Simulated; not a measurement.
# Magnetoresistance across the layers: Cu(110) / 2 Ni(110) / 7 Cu(110) / 2 Ni(110) / Cu(110), part 2 of 2

Aim: conductance with parallel and antiparallel films against the spacer's thickness, first Cu(110) / 2 Ni(110) / 7 Cu(110) / 2 Ni(110) / Cu(110).

unnamed code; plane-wave DFT, PBE, PAW files, collinear spin; ballistic transport by layer matching (Landauer), zero bias; PAW set soft_1.

So far, junction conductance per cell (G₀): step 2 (parallel, 7-layer spacer) 0.856; step 3 (antiparallel, 7-layer spacer, alignment antiparallel) 0.806; step 6 (parallel, 8-layer spacer, spacer layers 8) 0.864; step 7 (antiparallel, 8-layer spacer, spacer layers 8, alignment antiparallel) 0.811. Also absolute magnetization (μB): step 2 0.763; step 3 0.715; step 6 0.822; step 7 0.782.

## (10) Parallel, 9-layer spacer, spacer layers 9

The spacer grows to 9 layers, parallel moments first.

This step: plane-wave DFT, PBE, PAW files, collinear spin; ballistic transport by layer matching (Landauer), zero bias; PAW set soft_1.

System of this step: Cu(110) / 2 Ni(110) / 9 Cu(110) / 2 Ni(110) / Cu(110). The cell holds 26 atoms: 22 Cu and 4 Ni. Cell: a = 2.556 Å, b = 3.615 Å, c = 32.854 Å, α = 90.0°, β = 90.0°, γ = 90.0°. It derives from Cu and Ni. Regions: lead, 13 atoms (13 Cu); films, 13 atoms (4 Ni and 9 Cu). The structure is stacked along c, and the current runs across the ab planes.

input.yaml reads:

```yaml
crystal:
  lattice:
    - [2.5561627297, 0.0, 0.0]
    - [0.0, 3.61496, 0.0]
    - [0.0, 0.0, 32.853833768]
  atoms:
    - { symbol: Cu, position: [0.0, 0.0, 0.0194510232] }
    - { symbol: Cu, position: [0.5, 0.5, 0.0583530696] }
    - { symbol: Cu, position: [0.0, 0.0, 0.0972551159] }
    - { symbol: Cu, position: [0.5, 0.5, 0.1361571623] }
    - { symbol: Cu, position: [0.0, 0.0, 0.1750592087] }
    - { symbol: Cu, position: [0.5, 0.5, 0.2139612551] }
    - { symbol: Ni, position: [0.0, 0.0, 0.2514316507], spin: 1.0 }
    - { symbol: Ni, position: [0.5, 0.5, 0.2874703957], spin: 1.0 }
[... 14 atom lines left out ...]
    - { symbol: Cu, position: [0.0, 0.0, 0.8638428377] }
    - { symbol: Cu, position: [0.5, 0.5, 0.9027448841] }
    - { symbol: Cu, position: [0.0, 0.0, 0.9416469304] }
    - { symbol: Cu, position: [0.5, 0.5, 0.9805489768] }
magnetization:
  spin_polarized: true
kpoints:
  mp_grid: { grid: [16, 12, 1] }
hamiltonian:
  xc: pbe
  pseudopotentials: { kind: paw, paw: { folder: soft_1 } }
scf:
  occupations: { method: fermi_dirac, width: 0.05 }
output:
  transmission:
    leads: [[0, 1]]
    kmesh: [18, 14]
    e_range: [-0.27, 0.27]
    de: 0.036
  write_potential: true
  write_density: true
  volumetric_format: npy
```

Command:

```bash
> dft run input.yaml --threads 8 --pin off --max-ram 15360MiB --backend cpu --events-out ev --progress --plain --runs-dir out
```

Wall time 4.8 min (8 threads of Intel Xeon 6975P-C (Granite Rapids), shared host); peak memory 8.9 GiB; 34 min of CPU time.

Numbers from this step:

```
free energy                                                                : -169112.7679 eV
energy at zero smearing                                                    : -169112.7099 eV
Fermi energy                                                               : 16.50 eV
magnetization                                                              : 0.7340 μB
absolute magnetization                                                     : 0.9355 μB
step of the lead's potential                                               : 3 meV
estimated errors of the lead's conductance                                 : 0, 7.5, 0 % (band edges, k-mesh, distance from neutral)
lead conductance per cell                                                  : 1.363 G₀
conductance of the junction                                                : 7.14e14 S/m²
junction conductance per cell                                              : 0.8513 G₀
estimated errors of the junction's conductance                             : 0.1, 0.1, 8.6, 1.4, 1.5 % (energy step, band edges, k-mesh, leads' steps, distance from neutral)
area resistance that the stack adds (contact term taken off, spin by spin) : 0.4842 fΩ m²
```

Per spin. Transmission, zone mean against energy, zero at the Fermi level:

```csv
energy (eV),T up,T down
-0.270,0.686,0.774
-0.234,0.735,0.754
-0.198,0.778,0.745
-0.162,0.807,0.696
-0.126,0.854,0.666
-0.090,0.899,0.716
-0.054,0.932,0.693
-0.018,0.971,0.708
0.018,0.984,0.743
0.054,0.984,0.800
0.090,0.999,0.851
0.126,1.00,0.890
0.162,0.994,0.899
0.198,1.02,0.922
0.234,1.03,0.929
0.270,1.04,0.946
```

The conductance of the junction is 7.1e14 S/m², 5.0 % over the 6.8e14 S/m² of the last finished run, within the error estimates, leads' steps apart, of 9.9 and 8.6 %.

## (11) Antiparallel, 9-layer spacer, spacer layers 9, alignment antiparallel

Edit input.yaml of step 10 so:

```diff
@@ -23,4 +23,4 @@
     - { symbol: Cu, position: [0.0, 0.0, 0.6361571623] }
-    - { symbol: Ni, position: [0.5, 0.5, 0.673627558], spin: 1.0 }
-    - { symbol: Ni, position: [0.0, 0.0, 0.7096663029], spin: 1.0 }
+    - { symbol: Ni, position: [0.5, 0.5, 0.673627558], spin: -1.0 }
+    - { symbol: Ni, position: [0.0, 0.0, 0.7096663029], spin: -1.0 }
     - { symbol: Cu, position: [0.5, 0.5, 0.7471366986] }
```

Run time: 6.9 min. Hardware: 8 threads; peak memory 9.3 GiB; 51 min of CPU time.

Numbers from this step:

| Property | Result |
| --- | --- |
| free energy | -169112.7683 eV |
| energy at zero smearing | -169112.7106 eV |
| absolute magnetization | 0.9868 μB |
| conductance of the junction | 6.68e14 S/m² |
| junction conductance per cell | 0.7969 G₀ |
| estimated errors of the junction's conductance | 0.1, 0, 9.5, 2.6, 1.8 % (energy step, band edges, k-mesh, leads' steps, distance from neutral) |
| area resistance that the stack adds (contact term taken off, spin by spin) | 0.6217 fΩ m² |

Per spin. The transmission, zone mean, T up = T down by energy, zero at the Fermi level:

```csv
energy (eV),"transmission, zone mean, T up = T down"
-0.270,0.627
-0.234,0.657
-0.198,0.690
-0.162,0.706
-0.126,0.732
-0.090,0.746
-0.054,0.768
-0.018,0.775
0.018,0.811
0.054,0.841
0.090,0.881
0.126,0.910
0.162,0.919
0.198,0.949
0.234,0.965
0.270,0.984
```

The conductance of the junction is 6.7e14 S/m², 6.4 % under the 7.1e14 S/m² of the last finished run, within the error estimates, leads' steps apart, of 8.6 and 9.5 %.

## (12) Cost and result by level

Times are for 8 threads of Intel Xeon 6975P-C (Granite Rapids), shared host. The series side by side:

```csv
no.,spacer layers,alignment,conductance of the junction (S/m²),magnetization (μB),time,memory (GiB)
1,7,parallel,7.18e14,0.6014,4.2 min,7.7
2,7,antiparallel,6.75e14,2.41e-5,6.4 min,7.9
3,8,parallel,7.25e14,0.6571,4.2 min,7.7
4,8,antiparallel,6.80e14,-4.63e-7,6.3 min,8.0
5,9,parallel,7.14e14,0.7340,4.8 min,8.9
6,9,antiparallel,6.68e14,2.45e-5,6.9 min,9.3
```

## (13) Magnetoresistance, 9-layer spacer

This step: plane-wave DFT, PBE, PAW files, collinear spin; ballistic transport by layer matching (Landauer), zero bias; (parallel - antiparallel) / antiparallel conductance; PAW set soft_1.

This step gave:

| Item | Value |
| --- | --- |
| parallel | 7.14e14 |
| antiparallel | 6.68e14 |
| magnetoresistance | 6.826 % |

Parallel films pass 0.714 and antiparallel ones 0.668×10¹⁵ S/m², a magnetoresistance of 6.8 %: one spin passes both films easily only when they are parallel.

## (14) Coupling energy, 9-layer spacer

This step: plane-wave DFT, PBE, PAW files, collinear spin; ballistic transport by layer matching (Landauer), zero bias; (E parallel - E antiparallel) / 2A, printed in mJ/m^2; PAW set soft_1.

Numbers from this step:

```yaml
e_parallel_less_e_antiparallel: 6.57e-4 eV
coupling_of_the_two_films: 0.5696 mJ/m²
```

The antiparallel state lies lower, by 0.66 meV per cell, too little to trust at these settings.

## (15) Magnetoresistance against the spacer

This step: plane-wave DFT, PBE, PAW files, collinear spin; ballistic transport by layer matching (Landauer), zero bias; against the spacer's thickness; PAW set soft_1.

Table of magnetoresistance by spacer:

```csv
spacer (layers),magnetoresistance (%)
7.000,6.32
8.000,6.61
9.000,6.83
```

## (16) Coupling against the spacer

Coupling of the two films against spacer:

```csv
spacer (layers),coupling of the two films (mJ/m²)
7.000,-0.244
8.000,-0.633
9.000,0.570
```

## (17) Outcome

| Quantity | Value |
| --- | --- |
| magnetoresistance, 7 spacer layers | 6.32 % |
| magnetoresistance, 8 spacer layers | 6.61 % |
| magnetoresistance, 9 spacer layers | 6.83 % |
| E parallel less E antiparallel, 7 spacer layers | -0.281 meV |
| E parallel less E antiparallel, 8 spacer layers | -0.730 meV |
| E parallel less E antiparallel, 9 spacer layers | 0.657 meV |

**Reading.** The ballistic magnetoresistance lies between 6.3 and 6.8 % over these spacers. The energy difference changes sign 1 time along the series. Oscillations are known from such multilayers, but so few spacers, one k-point along the stack and the coupling across the lead don't show one. The cell repeats, so the films also couple across the lead, and with one k-point along the stack and this mesh differences under about 1 meV aren't converged. Interfaces are ideal and not relaxed. One magnetic start was tried for each arrangement, and the two spins conduct in parallel without mixing. The program's error estimates for the conductances, leads' steps apart, run from 8.6 to 11 %. The program's estimate of the error from the leads' steps alone runs to 4919 %, although the steps are small; only longer leads would test it. Ni(110) is stretched by 2.6 % in plane to fit Cu(110), at its own atomic volume.

[Logs are printed without paths, hosts, clocks, repeated set-up lines and the standing remarks that a program may print on its own settings, such as how far it seeks lower states.]

[Hosts, paths, dates, database ids (printed as entryN), source tags and the programs' standing remarks are cut or masked in the printed files.]
